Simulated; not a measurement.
# Photoemission of the MXene Hf3C2 with O ends

Aim: core-level components, unfolded bands and work function of the MXene Hf3C2 with O ends.

Method: DFT, PBE, plane-wave PAW, default files, scalar-relativistic, in the first sound run; inputs show where later runs differ.

Report form: the programs' logs are mostly left out.

**1. The starting structure**

The cell holds 7 atoms: 2 O, 3 Hf and 2 C. Cell: a = 3.250 Å, b = 3.250 Å, c = 21.700 Å, α = 90.0°, β = 90.0°, γ = 120.0°. It derives from Hf3C2. How the cell was made: MXene sheet; termination: O; lattice typed at the start. Regions: L1, 1 atom (1 O); L2, 1 atom (1 Hf); L3, 1 atom (1 C); in, 2 atoms (1 Hf and 1 C); rest, 2 atoms (1 Hf and 1 O). Vacuum lies along c.

**2. Relaxing the atoms**

The cut or typed positions aren't at rest, and spectra shift with geometry, so the relaxation comes first.

input.yaml reads:

```yaml
crystal:
  lattice:
    - [3.25, 0.0, 0.0]
    - [-1.625, 2.8145825623, 0.0]
    - [0.0, 0.0, 21.7]
  atoms:
    - { symbol: O, position: [0.666666667, 0.333333333, 0.65437788] }
    - { symbol: Hf, position: [0.333333333, 0.666666667, 0.610599078] }
    - { symbol: C, position: [0.0, 0.0, 0.555299539] }
    - { symbol: Hf, position: [0.666666667, 0.333333333, 0.5] }
    - { symbol: C, position: [0.333333333, 0.666666667, 0.444700461] }
    - { symbol: Hf, position: [0.0, 0.0, 0.389400922] }
    - { symbol: O, position: [0.666666667, 0.333333333, 0.34562212] }
kpoints:
  mp_grid: { grid: [12, 12, 1] }
scf:
  occupations: { method: fermi_dirac, width: 0.05 }
  n_extra_bands: 8
hamiltonian:
  xc: pbe
  pseudopotentials: { kind: paw }
output:
  forces: true
  write_potential: true
  volumetric_format: []
relax:
  f_tol: 0.03
  max_steps: 45
  cell: { fix: [c, alpha, beta] }
```

On the command line:

```bash
$ dft run input.yaml --threads 4 --pin off --max-ram 12288MiB --backend cpu --events-out ev --progress --plain --runs-dir out
```

Run time: 26 s. Hardware: 4 threads of Arm Neoverse V1, shared host; peak memory 0.85 GiB; 1.7 min of CPU time.

The steps of the relaxation:

```
step  energy less that of the first step (eV)  largest force component (eV/Å)  pressure (GPa)  volume (Å³)
   1                                   0.0000                          4.2168           11.00       198.50
   2                                  -1.1534                          1.0396            3.81       203.84
   3                                  -1.4187                          0.4806            2.35       198.28
   4                                  -1.4541                          0.3446            0.09       201.58
   5                                  -1.4613                          0.0403            0.04       201.66
   6                                  -1.4613                          0.0599           -0.01       201.66
   7                                  -1.4614                          0.0021            0.00       201.68
  8*                                  -1.4657                          0.0024            0.02       201.68
```

Relaxation steps marked * repeat the geometry before them on a plane-wave basis chosen anew for their cell, so energy and pressure can jump there.

The run keeps the 12 symmetry operations that it works with, so distortions that break them were not tested.

```
cell as run  before  after  change
      a (Å)   3.250  3.276  +0.8 %
      b (Å)   3.250  3.276  +0.8 %
```

The atoms that moved most (Å, along periodic axes as changes of fractional coordinates times the final cell, across vacuum about the mean position):

```
atom     dx     dy      dz  length
 Hf2  0.000  0.000   0.333   0.333
 Hf6  0.000  0.000  -0.333   0.333
  O1  0.000  0.000   0.320   0.320
  O7  0.000  0.000  -0.320   0.320
  C3  0.000  0.000   0.150   0.150
  C5  0.000  0.000  -0.150   0.150
```

Numbers from this step:

```yaml
free_energy: -48808.9366 eV
energy_at_zero_smearing: -48808.9338 eV
smearing_term_ts: 0.005765 eV
fermi_energy: 4.860 eV
symmetry_operations: 12
pressure: 0.01570 GPa
work_function_upper_face: 5.156 eV
work_function_lower_face: 5.156 eV
```

The relaxation ends with a largest force component of 0.0024 eV/Å.

**3. Bands by layer**

The main run: bands along the zone's path, each state's share in the top and middle regions, the DOS and the planar potential.

input.yaml reads:

```yaml
crystal:
  lattice:
    - [3.2759174925, 0.0, 0.0]
    - [-1.6379587463, 2.8370277692, 0.0]
    - [0.0, 0.0, 21.7]
  atoms:
    - { symbol: O, position: [0.6666666667, 0.3333333333, 0.6691440309] }
    - { symbol: Hf, position: [0.3333333333, 0.6666666667, 0.6259389225] }
    - { symbol: C, position: [0.0, 0.0, 0.5622348088] }
    - { symbol: Hf, position: [0.6666666667, 0.3333333333, 0.5] }
    - { symbol: C, position: [0.3333333333, 0.6666666667, 0.4377651912] }
    - { symbol: Hf, position: [0.0, 0.0, 0.3740610775] }
    - { symbol: O, position: [0.6666666667, 0.3333333333, 0.3308559691] }
kpoints:
  mp_grid: { grid: [12, 12, 1] }
scf:
  occupations: { method: fermi_dirac, width: 0.05 }
  n_extra_bands: 8
hamiltonian:
  xc: pbe
  pseudopotentials: { kind: paw }
output:
  forces: true
  write_potential: true
  volumetric_format: []
  efg: { contact_densities: true }
  dos:
    projected: true
    de: 0.05
    e_range: [-30, 12]
    method: { smearing: { sigma: 0.15, scheme: gaussian } }
  eigenstates:
    kpoints:
      - [0.33333333, 0.33333333, 0.0]
      - [0.31666667, 0.31666667, 0.0]
      - [0.3, 0.3, 0.0]
      - [0.28333333, 0.28333333, 0.0]
      - [0.26666667, 0.26666667, 0.0]
      - [0.25, 0.25, 0.0]
      # [... 40 more points ...]
      - [0.36666667, 0.26666667, 0.0]
      - [0.35, 0.3, 0.0]
    e_range: [-8.0, 4.0]
    unfold:
      supercell_matrix: [[1, 0, 0], [0, 1, 0], [0, 0, 1]]
      layers:
        axis: 3
        edges: [0.146524, 0.428475, 0.428575, 0.571424, 0.571524, 0.853476]
```

Wall time 12 s (4 threads); peak memory 0.91 GiB.

This step gave:

```
zero of energy                                 : Fermi level
share of occupied states in no projected shell : 0.0025 of the occupied states in the window
DOS at the Fermi level                         : 0.6475 states/eV/cell
work function, upper face                      : 5.155 eV
work function, lower face                      : 5.155 eV
```

A(k,E), total over k along the path and E. Zero: Fermi level.

Ten even steps from '_' (0.06 eV⁻¹) to '@' (6.23 eV⁻¹), each cell a mean:
```
==--::::::--====--====--------==----::________________..--==
==--..________..::================::________________..::::==
__::----::........::----::--==--....::::..............__....
______..::------::::--==**++::______________....______..____
______________......________..::..__________________..______
________________________..______..::..____________..________
______________________--==--..______....::::......__________
__________________::==::..::==--..________......____________
______________..--==::..::..::------::::::------::__________
__________..::----::__________::....::::::::::..----..______
....::--==++++==--::::======--::====--::..........::::::....
**++++++++==::::::::::..__..::::::::::----::::::::::====++**
++++==--::::::==----::......::::----::::--============++++++
======--::::::..______......______..::......::::::::--======
::::::--::::..______________________..----==++++++**++--::::
--====++++++++==--::..........::::==**%%%%####****========--
@@##++++++++++**%%@@@@@@@@@@@@@@@@##==::..........::::--**@@
::--==========------::::::::::::::------::..______..::==--::
________________....::::::::::::........::--::::::----..____
____________________________________________..::::..________
____________________________________________________________
____________________________________________________________
```
Columns: k along the path (Å⁻¹) from 0 to 3.03; rows upwards: E (eV) from -7.7 to 3.49.

A(k,E), top over k along the path and E. Zero: Fermi level.

Values in eV⁻¹, 12 rows by 16 columns, each cell a mean:
```
0.98 0.46 0.43 0.64 0.83 1.08 1.08 1.06 0.86 0.51 0.14 0.06 0.07 0.09 0.48 0.99
0.28 0.54 0.52 0.40 0.37 0.59 0.82 0.73 0.49 0.37 0.37 0.36 0.36 0.35 0.27 0.27
0.04 0.05 0.10 0.21 0.27 0.25 0.20 0.24 0.28 0.15 0.06 0.06 0.07 0.16 0.16 0.04
0.02 0.03 0.03 0.04 0.06 0.19 0.45 0.34 0.11 0.19 0.28 0.28 0.27 0.16 0.03 0.02
0.03 0.04 0.05 0.12 0.44 0.58 0.34 0.46 0.55 0.41 0.30 0.37 0.42 0.17 0.05 0.04
0.16 0.30 0.54 0.70 0.44 0.24 0.25 0.23 0.34 0.42 0.38 0.26 0.20 0.42 0.34 0.18
0.90 0.81 0.60 0.43 0.54 0.38 0.16 0.26 0.47 0.44 0.50 0.49 0.43 0.48 0.73 0.87
0.71 0.64 0.53 0.39 0.16 0.19 0.32 0.26 0.15 0.31 0.37 0.66 0.91 0.91 0.76 0.71
1.34 1.36 1.48 1.48 1.32 1.02 0.83 0.90 1.22 1.58 1.72 1.54 1.38 1.33 1.35 1.35
1.11 1.07 1.00 1.08 1.25 1.48 1.61 1.57 1.32 0.97 0.81 0.51 0.33 0.46 0.87 1.10
0.07 0.09 0.09 0.09 0.13 0.21 0.29 0.25 0.16 0.12 0.18 0.44 0.58 0.49 0.21 0.08
0.03 0.03 0.03 0.03 0.03 0.03 0.04 0.04 0.03 0.03 0.03 0.04 0.05 0.05 0.03 0.03
```
Columns: k along the path (Å⁻¹) from 0 to 3.03; rows upwards: E (eV) from -7.7 to 3.49.

A(k,E), middle over k along the path and E. Zero: Fermi level.

Ten even steps from '_' (0.01 eV⁻¹) to '@' (1.97 eV⁻¹), each cell a mean:
```
::......::::--::------::::::------==--..______________..::::
==--..________....----::..::--====::__________________..::--
__::====--::....::::====::==++--..........______....__..::__
______..--======----==**%%##--..______________________::____
____________....::............::::________________..::______
______________________......____..::::..________..::________
____________________..++##**::______..::::::::::::__________
__________________--**==::--**==::..____....::::____________
______________..==**==::::::--==++++======++++++--..________
__________..--++++==..........--::::--====----::====::______
....--++**%%%%##**++**@@@@@@**++%%##**==--::::::..------::..
%%%%%%%%%%##++==++++++::..::++++----==++++========++##**##%%
##%%##**++==++****==::......::--++++====++********####%%%%##
******==------..______......______::--....::::::----==******
........::....______________________..--::::::::::--::......
..::::::::::....__________________....::--------::......::..
==--::::::::::........................____________......::==
__..................____________..........____________....__
__________________................______..............______
____________________________________________........________
____________________________________________________________
____________________________________________________________
```
Columns: k along the path (Å⁻¹) from 0 to 3.03; rows upwards: E (eV) from -7.7 to 3.49.

Peaks of A(k,E) at the labelled points: for each region the eleven nearest the zero at most, each over 6 % of that point's highest, less those above the energy where the solved bands run out; weight and spread sum the levels within three half widths or 0.3 eV, so near peaks share levels. Peaks of the spectral function, the first 40 of 75 rows:

```
point  weight on  E (eV)  A (1/eV)  weight near the peak  rms spread of levels (eV)
    K      total   -4.86     7.886                     5                      0.109
    K      total   -4.18     2.736                     1                          0
    K      total   -3.16     6.468                     3                      0.033
    K      total   -2.48      5.27                     3                      0.107
    K      total    2.76       4.5                     2                          0
    K      total    3.48     5.494                     3                      0.075
    K        top   -5.02      3.01                 2.136                       0.11
    K        top   -4.88     3.184                 2.136                       0.11
    K        top   -4.18     1.195                 0.456                          0
    K        top   -3.16     1.712                  0.79                      0.035
    K        top   -2.48     1.383                 0.814                       0.11
    K        top    2.76     1.615                 0.716                          0
    K        top    3.46      2.16                 1.069                      0.056
    K     middle   -4.84     1.548                 0.727                      0.036
    K     middle   -4.18     0.346                 0.087                          0
    K     middle   -3.14     3.079                 1.418                      0.026
    K     middle   -2.48     2.502                  1.37                      0.102
    K     middle    2.76     1.267                 0.568                          0
    Γ      total   -5.92     2.421                     1                          0
    Γ      total      -5     9.824                     5                      0.047
    Γ      total    -3.2     2.271                     1                          0
    Γ      total   -1.84      4.37                     2                          0
    Γ      total   -0.66     2.346                     1                          0
    Γ      total    0.28     4.413                     2                          0
    Γ      total    1.84     6.528                     3                      0.011
    Γ      total    2.78     4.641                     2                          0
    Γ      total    3.28     2.691                     1                          0
    Γ        top   -5.92     0.922                  0.37                          0
    Γ        top      -5     4.664                 2.372                      0.046
    Γ        top    -3.2     0.794                 0.351                          0
    Γ        top   -1.84     0.576                 0.251                          0
    Γ        top   -0.66     0.697                 0.304                          0
    Γ        top    0.28     1.053                 0.472                          0
    Γ        top    1.84     1.764                 0.799                      0.011
    Γ        top    2.78     2.115                 0.937                          0
    Γ        top    3.28     0.975                 0.343                          0
    Γ     middle   -5.92     0.576                  0.26                          0
    Γ     middle   -4.98     0.502                 0.256                      0.059
    Γ     middle    -3.2     0.682                 0.297                          0
    Γ     middle   -1.84     3.213                 1.495                          0
```

The DOS has structure finer than the step of the table below, so its rows give means over 2 eV, whole bins alone (the curve runs from -30.0 to 3.62 eV). Peaks (eV: height): total -11.9: 95.1, -11.2: 45.8; Hf 4f -11.9: 94.4, -11.2: 44.7; O 2p -4.6: 6.84; Hf 5d -4.7: 2.34, -2.2: 2.17, 2.2: 3.19, 2.8: 2.02; C 2p -4.7: 0.913, -3.0: 2.79, -2.2: 3.33, -1.3: 2.13.

* holds the states left over by the projection beside any projected weight of its own. DOS against E, zero at the Fermi level; means over each step; 7 of 10 lines; values in states/eV/cell:

```
E (eV)    total    Hf 4f     O 2p    Hf 5d     C 2p     C 2s    Hf 6s
   -22        0        0        0        0        0        0        0
   -20  0.00672        0   2.9e-5   2.0e-4   1.6e-5        0  0.00117
   -18     1.99   0.0103  0.00679    0.213  0.00243   2.6e-4    0.113
   -16        0        0        0        0        0        0        0
   -14        0        0        0        0        0        0        0
   -12     20.0     19.7   0.0224   0.0305   0.0152    0.117   0.0663
   -10     2.95     1.19   0.0219    0.452   0.0251    0.994    0.201
    -8   0.0379  0.00175   3.0e-4  0.00706   1.9e-4   0.0257  0.00101
    -6     2.18  0.00728     1.18    0.560    0.227   0.0329    0.136
    -4     5.19   0.0164     2.94     1.13    0.793   0.0598    0.112
    -2     4.12   0.0138    0.593     1.27     2.07   0.0295   0.0376
     0    0.901  0.00374    0.134    0.372    0.357  0.00483  0.00546
     2     1.97  0.00277    0.165     1.47    0.219   0.0172   0.0370
```

Sums over each group's atoms; a table of it gives point samples, which can step over narrow peaks. Table of DOS of the group by E, zero at the Fermi level; 7 of 20 lines; values in states/eV:

```
E (eV)  inner group: Hf 4f  layer 2: Hf 4f  other layers: Hf 4f  layer 1: O 2p  other layers: O 2p  layer 3: C 2p  inner group: C 2p
   -20                   0               0                    0              0                   0              0                  0
   -18                   0         0.00109              0.00109         7.1e-4              7.1e-4         1.5e-4             1.5e-4
   -16                   0               0                    0              0                   0              0                  0
   -14                   0               0                    0              0                   0              0                  0
   -12              0.0242            23.7                 23.7         0.0380              0.0380         0.0125             0.0125
   -10              0.0668          0.0206               0.0206         0.0142              0.0142         0.0149             0.0149
    -8                   0               0                    0              0                   0              0                  0
    -6              8.7e-4         0.00193              0.00193          0.342               0.342          0.128              0.128
    -4              7.7e-4         0.00421              0.00421           1.36                1.36          0.207              0.207
    -2             0.00443         0.00554              0.00554          0.327               0.327           1.18               1.18
     0              5.8e-4          6.0e-4               6.0e-4         0.0482              0.0482         0.0740             0.0740
     2             0.00151          7.3e-4               7.3e-4         0.0991              0.0991          0.121              0.121
```

This run's widths, added to any smearing of the DOS itself: Gaussian 0.35 eV, Lorentzian 0.05 eV plus 0.03 an eV of depth. The intensity by binding energy, zero at the Fermi level; values in % of the maximum within 13 eV:

```
binding energy (eV)  21.2 eV  60 eV  150 eV  1486.7 eV  5414.7 eV
                  0     4.17   2.02   0.183      0.126      0.388
                  2     61.5   26.2    1.68      0.894       4.12
                  4     52.7   52.5    4.06      0.665       2.58
                  6     23.3   19.6    1.68      0.609       2.04
                  8     1.14   1.40   0.737      0.699      0.831
                 10     13.1   12.1    5.29       4.75       6.86
                 12        -   58.8    83.8       83.7       83.6
                 14        -   1.34    1.58       1.58       1.66
                 16        -  0.919   0.564      0.483      0.639
                 18        -   13.6    3.40       1.11       3.59
                 20        -   1.54   0.450      0.221      0.576
                 22        -  0.413   0.140      0.109      0.317
                 24        -  0.308  0.0822     0.0863      0.394
                 26        -  0.440  0.0607      0.101      0.772
                 28        -   1.52  0.0687      0.272       3.07
```

Maxima picked by a test of local sharpness, so broad peaks and shoulders can be missing; peaks within 0.45 eV of a curve's cut are left out. Valence peaks, by row:

```
photon energy (eV)  binding energy (eV)  height (% of the maximum within 13 eV)  main shell  its share (%)
              21.2                  9.7                                   17.57       Hf 5d           61.1
              21.2                 4.65                                     100        O 2p          62.65
              21.2                  2.9                                   63.39        C 2p          47.92
              21.2                  2.2                                   71.12        C 2p          51.77
              21.2                 1.35                                   44.74        C 2p          56.74
                60                18.45                                   25.95        O 2s          91.87
                60                11.85                                   70.03       Hf 4f          96.94
                60                 9.75                                   14.31        C 2s          57.33
                60                  4.6                                     100        O 2p          87.94
                60                  2.9                                   30.15        O 2p          49.74
                60                  2.2                                   30.09        O 2p          41.47
                60                 1.35                                   20.08        O 2p          44.41
               150                18.45                                   6.335        O 2s          95.53
               150                11.85                                     100       Hf 4f          99.72
               150                  4.6                                   7.607        O 2p           89.5
              1487                 11.8                                     100       Hf 4f          99.92
              5415                18.45                                   6.637        O 2s          76.73
              5415                 11.8                                     100       Hf 4f          99.59
              5415                  4.7                                   5.415       Hf 5d           83.4
              5415                  2.2                                   4.758       Hf 5d          92.26
```

(Part 1 of 3 ends here.)

[Logs are printed without paths, hosts, clocks, repeated set-up lines and the standing remarks that a program may print on its own settings, such as how far it seeks lower states.]

[Hosts, paths, dates, database ids (printed as entryN), source tags and the programs' standing remarks are cut or masked in the printed files.]

[Maps of the electrostatic potential energy from the program leave out the sawtooth potential of an applied field or a dipole correction, so their vacuum need not be flat; work functions include it.]
